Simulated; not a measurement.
**Lattice dynamics of GeH2 (model cell, started as CdI2 type)**

How does GeH2 (model cell, started as CdI2 type) vibrate, and is this structure a minimum?

Calculated with an electronic-structure code; DFT PBEsol, scalar-relativistic, plane waves, PAW.

The structure was built from a prototype and need not be the compound's stable phase.

### Step 1. Starting point

It takes space group P-3m1 (No. 164, trigonal). Conventional cell: a = 3.335 Å, b = 3.335 Å, c = 5.403 Å, α = 90.00°, β = 90.00°, γ = 120.00°. Nearest to Ge lie 6 H at 2.35 Å. Nearest to H lie 3 Ge at 2.35 Å. Farther neighbours are not listed.

Coordinates:

```cif
data_structure
_symmetry_space_group_name_H-M 'P-3m1'
_symmetry_Int_Tables_number 164
_cell_length_a 3.3350
_cell_length_b 3.3350
_cell_length_c 5.4027
_cell_angle_alpha 90.000
_cell_angle_beta 90.000
_cell_angle_gamma 120.000
_cell_volume 52.04
loop_
_atom_site_label
_atom_site_type_symbol
_atom_site_symmetry_multiplicity
_atom_site_Wyckoff_symbol
_atom_site_fract_x
_atom_site_fract_y
_atom_site_fract_z
_atom_site_occupancy
Ge1 Ge 1 a 0.00000 0.00000 0.00000 1
H1 H 2 d 0.33333 0.66667 0.25000 1
```

### Step 2. Rough relaxation

A rough relaxation comes first, because large forces or stress need no tight tolerances yet.

The input, input.yaml:

```yaml
crystal:
  lattice:
    - [3.335, 0.0, 0.0]
    - [-1.6675, 2.88819, 0.0]
    - [0.0, 0.0, 5.4027]
  atoms:
    - { symbol: Ge, position: [0.0, 0.0, 0.0] }
    - { symbol: H, position: [0.333333, 0.666667, 0.25] }
    - { symbol: H, position: [0.666667, 0.333333, 0.75] }
kpoints:
  mp_grid: { grid: [9, 9, 4] }
hamiltonian:
  xc: pbesol
scf:
  occupations: { method: gaussian, width: 0.1 }
output:
  forces: true
  stress: true
  eigenvalues: true
relax:
  adjacent_minimum: "off"
  f_tol: 0.05
  max_steps: 80
  cell: { stress_tol: 0.5 }
```

Run with:

```sh
> dft run input.yaml --threads 4 --pin off --max-ram 7168MiB --backend cpu --events-out ev --progress --plain --runs-dir out
```

Numbers of over 12 decimals in the logs are rounded to 6 here.

The log of the run:

```text
[...]
F+E_penalty+E_count = -4283.32226478 eV   max|allowed force component| = 7.096e-6 eV/Å   (the final SCF, on the basis selected at the relaxed cell)
  cell:  # Å, volume = 26.2972 Å³
    - [3.322449, 0.0, 0]
    - [-1.661225, 2.877326, 0]
    - [0, 0, 2.750821]
  atoms:
    - { symbol: Ge, position: [0, 0, -2.1405636391394508e-19] }
    - { symbol: H, position: [0.333333, 0.666667, 0.211008] }
    - { symbol: H, position: [0.666667, 0.333333, 0.788992] }
[key lines of the parts left out:]
SCF converged after 4 iterations
Free energy (F): -4283.322265 eV
Fermi energy:    8.208507 eV
P = ⅓ Tr σ = -0.0291 GPa (-0.291 kbar)
```

The job ended after 7.3 s (4 threads of Arm Neoverse V2, shared host; peak memory 0.33 GiB).

Relaxation path:

| step | energy less that of the first step (eV) | largest force component (eV/Å) | pressure (GPa) | volume (Å³) |
| --- | --- | --- | --- | --- |
| 1 | 0.0000 | 1.1189 | -8.18 | 52.04 |
| 2 | -0.6051 | 0.9442 | -6.69 | 47.89 |
| 3 | -0.9923 | 0.3445 | -2.82 | 43.75 |
| 4 | -1.0436 | 0.1018 | 1.14 | 40.26 |
| 5 | -1.0777 | 0.1091 | -0.41 | 39.45 |
| 6 | -1.1237 | 0.1007 | -0.88 | 37.34 |
| 7 | -1.1760 | 0.1221 | -0.93 | 35.11 |
| 8 | -1.2332 | 0.1218 | -1.47 | 33.12 |
| 9 | -1.2897 | 0.1563 | -0.78 | 30.74 |
| 10 | -1.3345 | 0.1196 | 0.56 | 28.50 |
| 11 | -1.3701 | 0.0223 | 1.83 | 26.78 |
| 12 | -1.3984 | 0.1642 | 1.88 | 25.53 |
| 13 | -1.2669 | 0.2271 | -8.96 | 30.70 |
| 14 | -1.4080 | 0.0777 | -0.62 | 26.57 |
| 15 | -1.4112 | 0.0201 | -0.27 | 26.44 |
| 16 | -1.4119 | 0.0012 | 0.01 | 26.30 |
| 17* | -1.4085 | 0.0000 | -0.03 | 26.30 |

Relaxation steps marked * repeat the geometry before them on a plane-wave basis chosen anew for their cell, so energy and pressure can jump there. Relaxation step 13 was tried and not accepted.

The run keeps the 12 symmetry operations that it works with, so distortions that break them were not tested.

| cell as run | before | after | change |
| --- | --- | --- | --- |
| a (Å) | 3.335 | 3.322 | -0.4 % |
| b (Å) | 3.335 | 3.322 | -0.4 % |
| c (Å) | 5.403 | 2.751 | -49.1 % |
| volume (Å³/atom) | 17.35 | 8.77 | -49.5 % |

The atoms that moved most (Å, as changes of fractional coordinates times the final cell):

| atom | dx | dy | dz | length |
| --- | --- | --- | --- | --- |
| H2 | 0.000 | 0.000 | -0.107 | 0.107 |
| H3 | 0.000 | 0.000 | 0.107 | 0.107 |

The relaxed structure:

```xyz
3
Lattice="3.3224 0.0000 0.0000 -1.6612 2.8773 0.0000 0.0000 0.0000 2.7508" Properties=species:S:1:pos:R:3 pbc="T T T"
Ge    0.0000    0.0000    0.0000
H     0.0000    1.9182    0.5804
H     1.6612    0.9591    2.1704
```

This step gave:

- pressure: -0.02905 GPa
- volume per atom: 8.766 Å³
- gap on the k-mesh: 0 eV

In this step the volume went from 17.35 to 8.77 Å³/atom.

### Step 3. Relaxation

The cell and atoms are relaxed, since residual forces and stress would shift the frequencies.

The input, input.yaml:

```yaml
crystal:
  lattice:
    - [3.3224494582, 0.0, 0.0]
    - [-1.6612247291, 2.8773256336, 0.0]
    - [0.0, 0.0, 2.7508206034]
  atoms:
    - { symbol: Ge, position: [0.0, 0.0, 0.0] }
    - { symbol: H, position: [0.3333333333, 0.6666666667, 0.2110083548] }
    - { symbol: H, position: [0.6666666667, 0.3333333333, 0.7889916452] }
kpoints:
  mp_grid: { grid: [12, 12, 14] }
hamiltonian:
  xc: pbesol
scf:
  occupations: { method: gaussian, width: 0.1 }
output:
  forces: true
  stress: true
  eigenvalues: true
  write_density: true
  write_potential: true
  elf: true
  volumetric_format: npy
relax:
  adjacent_minimum: "off"
  f_tol: 0.005
  max_steps: 80
  cell: { stress_tol: 0.05 }
```

The log of the run:

```text
[...]
Crystal: 3 atoms, lattice volume = 26.297 Å³
Basis set: ecut = 420 eV, 525 PW (Γ), exchange–correlation on 48×48×40 points (8 copies of the dense FFT grid, shifted against one another)
Bands: 12, of which v1, the nominal top of the filled ones, is band 8 counted from 1 (7 counted from 0)
Symmetry: 12 space group operations
[...]
k-points: 224 of 2016
[...]
SCF iter   1: F=—  HF=-4283.276821 eV  |F-HF|=—  |Δ(HF+E_count)|=         —  Δρ=5.44e-3  dr2=4.82e-3  ethr=1.77e-3  ⟨swp⟩=4.9  Hψ=13562  notcnv=0
[...]
SCF iter   6: F=-4283.275130 eV  HF=-4283.275130 eV  |F-HF|=1.29e-9  |Δ(HF+E_count)|=   1.29e-7  Δρ=3.73e-6  dr2=1.63e-9  ethr=4.87e-10  ⟨swp⟩=5.4  Hψ=14032  notcnv=0
SCF 1 converged in 6 iterations: F = -4283.275130 eV  dr2 = 1.63e-9
[...]
relax step   1: F+E_penalty+E_count = -4283.27512954 eV  Δ(F+E_penalty+E_count) = +0.000e0 eV  max|allowed force component| = 6.462e-3 eV/Å  Δτ_max = 0.0000 Å  P = -0.317 GPa  Ω = 26.297 Å³  (6 SCF iters, dr2 threshold 1.00e-7 eV, accepted)
Crystal: 3 atoms, lattice volume = 26.057 Å³
[...]
SCF iter   5: F=-4283.286648 eV  HF=-4283.286648 eV  |F-HF|=2.30e-9  |Δ(HF+E_count)|=   2.72e-7  Δρ=1.03e-5  dr2=1.69e-8  ethr=1.87e-9  ⟨swp⟩=8.0  Hψ=17316  notcnv=0
SCF 2 converged in 5 iterations: F = -4283.286648 eV  dr2 = 1.69e-8
relax step   2: F+E_penalty+E_count = -4283.28664820 eV  Δ(F+E_penalty+E_count) = -1.152e-2 eV  max|allowed force component| = 2.169e-5 eV/Å  Δτ_max = 0.0300 Å  P = +0.719 GPa  Ω = 26.057 Å³  energy of the carried Pulay correction = +2.383e-4 eV  (5 SCF iters, dr2 threshold 3.00e-7 eV, accepted)
Crystal: 3 atoms, lattice volume = 26.882 Å³
Basis set: ecut = 420 eV, 549 PW (Γ), exchange–correlation on 48×48×40 points (8 copies of the dense FFT grid, shifted against one another)
[...]
SCF iter   5: F=-4283.292254 eV  HF=-4283.292254 eV  |F-HF|=3.19e-9  |Δ(HF+E_count)|=   5.95e-9  Δρ=8.17e-6  dr2=9.42e-9  ethr=1.87e-9  ⟨swp⟩=8.0  Hψ=18269  notcnv=0
SCF 3 converged in 5 iterations: F = -4283.292254 eV  dr2 = 9.42e-9
relax step   3: F+E_penalty+E_count = -4283.29225366 eV  Δ(F+E_penalty+E_count) = -5.605e-3 eV  max|allowed force component| = 3.462e-2 eV/Å  Δτ_max = 0.0011 Å  P = -0.160 GPa  Ω = 26.882 Å³  energy of the carried Pulay correction = -5.711e-4 eV  (5 SCF iters, dr2 threshold 3.00e-7 eV, accepted)
[...]
relax step   4: F+E_penalty+E_count = -4283.29102117 eV  Δ(F+E_penalty+E_count) = +1.232e-3 eV  max|allowed force component| = 7.619e-2 eV/Å  Δτ_max = 0.0350 Å  P = -0.074 GPa  Ω = 26.676 Å³  energy of the carried Pulay correction = -3.714e-4 eV  (5 SCF iters, dr2 threshold 3.00e-7 eV, rejected (line search))
[...]
relax step   5: F+E_penalty+E_count = -4283.29294615 eV  Δ(F+E_penalty+E_count) = -6.925e-4 eV  max|allowed force component| = 4.498e-3 eV/Å  Δτ_max = 0.0093 Å  P = -0.084 GPa  Ω = 26.761 Å³  energy of the carried Pulay correction = -4.541e-4 eV  (7 SCF iters, accepted)
[...]
relax step   6: F+E_penalty+E_count = -4283.29304531 eV  Δ(F+E_penalty+E_count) = -9.916e-5 eV  max|allowed force component| = 6.324e-4 eV/Å  Δτ_max = 0.0016 Å  P = -0.015 GPa  Ω = 26.702 Å³  energy of the carried Pulay correction = -3.963e-4 eV  (3 SCF iters, dr2 threshold 6.16e-8 eV, accepted)
[...]
relax step   7: F+E_penalty+E_count = -4283.29393060 eV  Δ(F+E_penalty+E_count) = -8.853e-4 eV  max|allowed force component| = 6.004e-4 eV/Å  Δτ_max = 0.0000 Å  P = +0.019 GPa  Ω = 26.702 Å³  stress off target by 1.01e-1 GPa  SCF on the basis re-selected at this cell (its energy is not comparable with the rows above)  (6 SCF iters)
[...]
relax step   8: F+E_penalty+E_count = -4283.29391931 eV  Δ(F+E_penalty+E_count) = +1.129e-5 eV  max|allowed force component| = 3.621e-4 eV/Å  Δτ_max = 0.0001 Å  P = +0.010 GPa  Ω = 26.735 Å³  energy of the carried Pulay correction = -3.313e-5 eV  (3 SCF iters, dr2 threshold 2.56e-8 eV, accepted)
[...]
SCF iter   5: F=-4283.293959 eV  HF=-4283.293959 eV  |F-HF|=5.46e-12  |Δ(HF+E_count)|=  3.64e-12  Δρ=2.01e-7  dr2=7.18e-12  ethr=1.00e-12  ⟨swp⟩=5.0  Hψ=9567  notcnv=0
SCF 9 converged in 5 iterations: F = -4283.293959 eV  dr2 = 7.18e-12
relax step   9: F+E_penalty+E_count = -4283.29395946 eV  Δ(F+E_penalty+E_count) = -4.014e-5 eV  max|allowed force component| = 3.302e-4 eV/Å  Δτ_max = 0.0000 Å  P = +0.009 GPa  Ω = 26.735 Å³  stress off target by 1.19e-2 GPa  SCF on the basis re-selected at this cell (its energy is not comparable with the rows above)  (5 SCF iters)
[...]
SCF converged after 5 iterations
Free energy (F): -4283.293959 eV
[...]
Internal energy: -4283.292187 eV  (E = F + TS)
E sigma→0 (E₀):  -4283.293073 eV
Entropy (-TS):   -0.001772 eV (-0.591 meV/atom)
Fermi energy:    7.838381 eV
[...]
--- Forces (eV/Å), atoms counted from 1 ---
  atom   1  Ge     0.00000000     0.00000000     0.00000000
  atom   2  H      0.00000000     0.00000000     0.00033017
  atom   3  H     -0.00000000    -0.00000000    -0.00033017
  max |Σ_I F_I| component: 1.31e-31 eV/Å
--- Stress (GPa, compression-positive) ---
        0.008239       0.000000       0.000000
        0.000000       0.008239      -0.000000
        0.000000      -0.000000       0.011870
  P = ⅓ Tr σ = 0.0094 GPa (0.094 kbar)
--- Band table (eV; the first three rows and the last of 224) ---
  k-point 0: bands = [... 4 lower, -16.6593, -5.3680, 7.8005, 12.2177, 12.2177, 12.3414, 15.0653, 15.9327]
  k-point 1: bands = [... 4 lower, -16.6610, -5.2882, 7.4648, 12.2906, 12.2906, 12.3874, 14.0485, 17.3985]
  k-point 2: bands = [... 4 lower, -16.6657, -5.0507, 6.5313, 12.5009, 12.5042, 12.5042, 13.3466, 17.6322]
  k-point 223: bands = [... 4 lower, -16.6216, 2.8155, 3.3342, 3.3342, 6.2088, 9.7874, 9.7874, 21.2125]
--- Relaxed structure (7 steps of the walk, 6 accepted, 2 SCFs on fresh bases) ---
[...]
cell:  # Å, volume = 26.7347 Å³
    - [3.250619, 0, 1.7225655883371798e-17]
    - [-1.625309, 2.815118, -4.30641397084295e-18]
    - [1.4261974397845438e-17, 4.117077378885805e-18, 2.921543]
  atoms:
    - { symbol: Ge, position: [0, 0, 0.0] }
    - { symbol: H, position: [0.333333, 0.666667, 0.225502] }
    - { symbol: H, position: [0.666667, 0.333333, 0.774498] }
```

Elapsed: 8.2 s, on 4 threads; peak memory 0.38 GiB; 30 s of CPU time.

Relaxation path:

| step | energy less that of the first step (eV) | largest force component (eV/Å) | pressure (GPa) | volume (Å³) |
| --- | --- | --- | --- | --- |
| 1 | 0.0000 | 0.0065 | -0.32 | 26.30 |
| 2 | -0.0115 | 0.0000 | 0.72 | 26.06 |
| 3 | -0.0171 | 0.0346 | -0.16 | 26.88 |
| 4 | -0.0159 | 0.0762 | -0.07 | 26.68 |
| 5 | -0.0178 | 0.0045 | -0.08 | 26.76 |
| 6 | -0.0179 | 0.0006 | -0.02 | 26.70 |
| 7* | -0.0188 | 0.0006 | 0.02 | 26.70 |
| 8 | -0.0188 | 0.0004 | 0.01 | 26.73 |
| 9* | -0.0188 | 0.0003 | 0.01 | 26.73 |

Relaxation steps marked * repeat the geometry before them on a plane-wave basis chosen anew for their cell, so energy and pressure can jump there. Relaxation step 4 was tried and not accepted.

Forces are held to the 12 operations that the run works with; a distortion that breaks them can't arise in this run.

| conventional cell, symmetrised | before | after | change |
| --- | --- | --- | --- |
| a (Å) | 3.322 | 3.251 | -2.2 % |
| b (Å) | 3.322 | 3.251 | -2.2 % |
| c (Å) | 2.751 | 2.922 | +6.2 % |
| volume (Å³/atom) | 8.77 | 8.91 | +1.7 % |

The atoms that moved most (Å, as changes of fractional coordinates times the final cell):

| atom | dx | dy | dz | length |
| --- | --- | --- | --- | --- |
| H2 | 0.000 | 0.000 | 0.042 | 0.042 |
| H3 | 0.000 | 0.000 | -0.042 | 0.042 |

Final coordinates:

```
Ge H
1.0
     3.25062    0.00000    0.00000
    -1.62531    2.81512    0.00000
     0.00000    0.00000    2.92154
Ge H
1 2
Direct
  0.00000 0.00000 0.00000
  0.33333 0.66667 0.22550
  0.66667 0.33333 0.77450
```

Numbers from this step:

| Item | Value |
| --- | --- |
| pressure | 0.009450 GPa |
| volume per atom | 8.912 Å³ |

Valence density in the ac plane at fractional y = 0.000, with atoms of Ge within 0.2 Å of it. It is the smooth field of the valence electrons, not physical close to the nuclei.

Ten steps, logarithmic in the rise over the least value, from '_' (0 e/Å³) to '@' (56 e/Å³):
```
@@%%++--..________________..--++%%
**++==::..________________..::==++
----::..____________________..::--
......________________________....
..________________________________
__________________________________
__________________________________
__________________________________
__________________________________
..________________________________
......________________________....
----::..____________________..::--
**++==::..________________..::==++
@@%%++--..________________..--++%%
@@@@**--....____________....--**@@
```
Columns run along a (3.3 Å), rows up along c (2.9 Å). Atoms in or near the plane, at fractional coordinates: Ge at (0.00, 0.00).

Electrostatic potential energy in the ac plane at fractional y = 0.000, with atoms of Ge within 0.2 Å of it. With pseudopotentials it is smooth inside the atoms' cores, unlike the true potential.

Ten even steps from '0' (-37 eV) to '9' (11 eV):
```
00124789999874210
11235789999875321
22347899999987432
44578999999998754
77889999999999887
88899999999999988
99999999999999999
99999999999999999
88899999999999988
77889999999999887
44578999999998754
22347899999987432
11235789999875321
00124789999874210
00024689999864200
```
Columns run along a (3.3 Å; values clipped at the 3rd and 97th percentile), rows up along c (2.9 Å). Atoms in or near the plane, at fractional coordinates: Ge at (0.00, 0.00).

ELF in the ac plane at fractional y = 0.000, with atoms of Ge within 0.2 Å of it. It is the smooth field of the valence electrons, not physical close to the nuclei.

Values, 15 rows by 14 columns, each cell a mean:
```
0.01 0.04 0.17 0.34 0.36 0.31 0.24 0.21 0.25 0.33 0.37 0.31 0.14 0.03
0.06 0.12 0.26 0.37 0.37 0.33 0.28 0.26 0.28 0.34 0.37 0.36 0.24 0.10
0.24 0.30 0.38 0.40 0.38 0.34 0.30 0.29 0.30 0.35 0.38 0.40 0.37 0.28
0.42 0.42 0.42 0.41 0.38 0.31 0.29 0.29 0.29 0.33 0.39 0.41 0.43 0.42
0.46 0.45 0.44 0.41 0.32 0.24 0.22 0.22 0.22 0.25 0.34 0.42 0.45 0.45
0.49 0.48 0.43 0.34 0.23 0.16 0.14 0.13 0.14 0.17 0.25 0.36 0.44 0.48
0.47 0.44 0.36 0.26 0.17 0.11 0.09 0.08 0.09 0.12 0.18 0.28 0.37 0.45
0.47 0.44 0.36 0.26 0.17 0.11 0.09 0.08 0.09 0.12 0.18 0.28 0.37 0.45
0.49 0.48 0.43 0.34 0.23 0.16 0.14 0.13 0.14 0.17 0.25 0.36 0.44 0.48
0.46 0.45 0.44 0.41 0.32 0.24 0.22 0.22 0.22 0.25 0.34 0.42 0.45 0.45
0.42 0.42 0.42 0.41 0.38 0.31 0.29 0.29 0.29 0.33 0.39 0.41 0.43 0.42
0.24 0.30 0.38 0.40 0.38 0.34 0.30 0.29 0.30 0.35 0.38 0.40 0.37 0.28
0.06 0.12 0.26 0.37 0.37 0.33 0.28 0.26 0.28 0.34 0.37 0.36 0.24 0.10
0.01 0.04 0.17 0.34 0.36 0.31 0.24 0.21 0.25 0.33 0.37 0.31 0.14 0.03
0.29 0.03 0.13 0.32 0.36 0.30 0.23 0.20 0.24 0.32 0.36 0.29 0.10 0.02
```
Columns run along a (3.3 Å), rows up along c (2.9 Å). Atoms in or near the plane, at fractional coordinates: Ge at (0.00, 0.00).

In this step the volume went from 8.77 to 8.91 Å³/atom.

### Step 4. Tight relaxation

Phonons need a cell at rest on their own settings, so the relaxation is repeated with tight tolerances on forces and stress, using the mesh and the filling of the phonon run that follows.

The input, input.yaml:

```yaml
crystal:
  lattice:
    - [3.2506187785, 0.0, 0.0]
    - [-1.6253093892, 2.8151184402, 0.0]
    - [0.0, 0.0, 2.9215427927]
  atoms:
    - { symbol: Ge, position: [0.0, 0.0, 0.0] }
    - { symbol: H, position: [0.3333333333, 0.6666666667, 0.225501594] }
    - { symbol: H, position: [0.6666666667, 0.3333333333, 0.774498406] }
kpoints:
  mp_grid: { grid: [12, 12, 16] }
hamiltonian:
  xc: pbesol
scf:
  occupations: { method: methfessel_paxton, width: 0.15 }
output:
  forces: true
  stress: true
  eigenvalues: true
relax:
  adjacent_minimum: "off"
  f_tol: 0.001
  max_steps: 60
  cell: { stress_tol: 0.01 }
```

The log of the run:

```text
[...]
Crystal: 3 atoms, lattice volume = 26.735 Å³
Basis set: ecut = 420 eV, 549 PW (Γ), exchange–correlation on 48×48×40 points (8 copies of the dense FFT grid, shifted against one another)
Bands: 12, of which v1, the nominal top of the filled ones, is band 8 counted from 1 (7 counted from 0)
Symmetry: 12 space group operations
[...]
k-points: 255 of 2304
[...]
--- Relaxed structure (7 steps of the walk, 6 accepted, 2 SCFs on fresh bases) ---
[...]
cell:  # Å, volume = 26.6362 Å³
    - [3.263699, -2.8983745717221235e-11, -1.3767344240275486e-18]
    - [-1.631850, 2.826447, 2.171592414355281e-18]
    - [-1.2373608866528115e-18, 1.5392978988035512e-18, 2.887496]
  atoms:
    - { symbol: Ge, position: [0, 0, 0.0] }
    - { symbol: H, position: [0.333333, 0.666667, 0.222128] }
    - { symbol: H, position: [0.666667, 0.333333, 0.777872] }
[key lines of the parts left out:]
SCF converged after 4 iterations
Free energy (F): -4283.289936 eV
Fermi energy:    7.956976 eV
P = ⅓ Tr σ = -0.0001 GPa (-0.001 kbar)
```

Run time: 8.4 s. Hardware: 4 threads; peak memory 0.39 GiB.

Step by step:

| step | energy less that of the first step (eV) | largest force component (eV/Å) | pressure (GPa) | volume (Å³) |
| --- | --- | --- | --- | --- |
| 1 | 0.0000 | 0.0178 | 0.06 | 26.73 |
| 2 | 0.0004 | 0.0398 | -0.25 | 26.89 |
| 3 | -0.0003 | 0.0058 | 0.00 | 26.74 |
| 4 | -0.0007 | 0.0039 | -0.01 | 26.67 |
| 5 | -0.0007 | 0.0036 | -0.11 | 26.67 |
| 6 | -0.0007 | 0.0002 | -0.01 | 26.64 |
| 7* | -0.0006 | 0.0002 | -0.01 | 26.64 |
| 8 | -0.0006 | 0.0000 | 0.00 | 26.64 |
| 9* | -0.0006 | 0.0000 | 0.00 | 26.64 |

Relaxation steps marked * repeat the geometry before them on a plane-wave basis chosen anew for their cell, so energy and pressure can jump there. Relaxation step 2 was tried and not accepted.

The run keeps the 12 symmetry operations that it works with, so distortions that break them were not tested.

| conventional cell, symmetrised | before | after | change |
| --- | --- | --- | --- |
| a (Å) | 3.251 | 3.264 | +0.4 % |
| b (Å) | 3.251 | 3.264 | +0.4 % |
| c (Å) | 2.922 | 2.887 | -1.2 % |
| volume (Å³/atom) | 8.91 | 8.88 | -0.4 % |

The relaxed structure:

```xyz
3
Lattice="3.2637 0.0000 0.0000 -1.6318 2.8264 0.0000 0.0000 0.0000 2.8875" Properties=species:S:1:pos:R:3 pbc="T T T"
Ge    0.0000    0.0000    0.0000
H     0.0000    1.8843    0.6414
H     1.6318    0.9421    2.2461
```

Numbers from this step:

```
pressure        : -7.00e-5 GPa
volume per atom : 8.879 Å³
```

The largest force component left is 0.0033 meV/Å and the pressure is 0.000 GPa, within the tolerances set. The cell now holds 8.88 Å³/atom.

[end of part 1 of 3]

[Logs are printed without paths, hosts, clocks, repeated set-up lines and the standing remarks that a program may print on its own settings, such as how far it seeks lower states.]

[Hosts, paths, dates, database ids (printed as entryN), source tags and the programs' standing remarks are cut or masked in the printed files.]
